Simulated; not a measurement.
# Mg2B (hypothetical): electronic free energy of the static lattice less the lowest against volume, fitted and tested on a withheld row

System: Mg2B (hypothetical), 2 Mg and 1 B in the cell, space group Fm-3m. From the study “Mg2B (hypothetical, Fm-3m): phonons against volume”.

Method: DFT PBEsol, scalar-relativistic, plane waves, PAW. Settings shared by all rows: cutoff 420 eV, 12×12×12 k-mesh, Methfessel-Paxton occupations, smearing width 0.2 eV.

Each row is one run; the cell is scaled evenly and the fractional positions agree within 0.0002.

Computed values, one withheld (times on 4 threads of Arm Neoverse V1, shared host):

| volume (Å³/atom) | electronic free energy of the static lattice less the lowest (meV/atom) | time |
| --- | --- | --- |
| 15.44 | 2.460 | 0.79 s |
| 15.679 | 0.035 | 0.83 s |
| 16.156 | 0.000 | 0.84 s |
| 16.395 | ? | 0.85 s |
| 16.713 | 7.105 | 0.86 s |

Fit the rows given and predict the electronic free energy of the static lattice less the lowest at volume = 16.395 Å³/atom.

**Law.** Energy against volume follows the Birch–Murnaghan form, which is a polynomial in the Eulerian strain: second order (which fixes B′ at 4), a parabola in t = (V/16.156)^(−2/3) − 1. In symbols, E = c0 + c1 t + c2 t², with electronic free energy of the static lattice less the lowest in meV/atom.

**Fit.** Least squares on 4 rows gives c0 = 0.003082, c1 = -150.116 and c2 = 7505.44.

| volume (Å³/atom) | t | computed | fit | computed − fit |
| --- | --- | --- | --- | --- |
| 15.44 | 0.030681 | 2.460 | 2.4625 | -0.0025 |
| 15.679 | 0.02018 | 0.035 | 0.0303 | 0.0047 |
| 16.156 | 0 | 0.000 | 0.0031 | -0.0031 |
| 16.713 | -0.022344 | 7.105 | 7.1042 | 0.0008 |

The slope vanishes at t = 0.01, so the minimum lies at V = 16.156 × (1 + t)^(−3/2) = 15.92 Å³/atom. There B = V d²E/dV² = (4/9)(1 + t)² (d²E/dt²) / V = 68.5 GPa.

**Prediction.** At volume = 16.395 Å³/atom, t = -0.0097422, so the law predicts 2.1779 meV/atom. The computed value is 2.167 meV/atom, 0.0109 below the prediction. The row lies between fitted rows, so this is an interpolation.

[Hosts, paths, dates, database ids (printed as entryN), source tags and the programs' standing remarks are cut or masked in the printed files.]

[A step with changed settings may run another functional than the one named; its input shows which.]
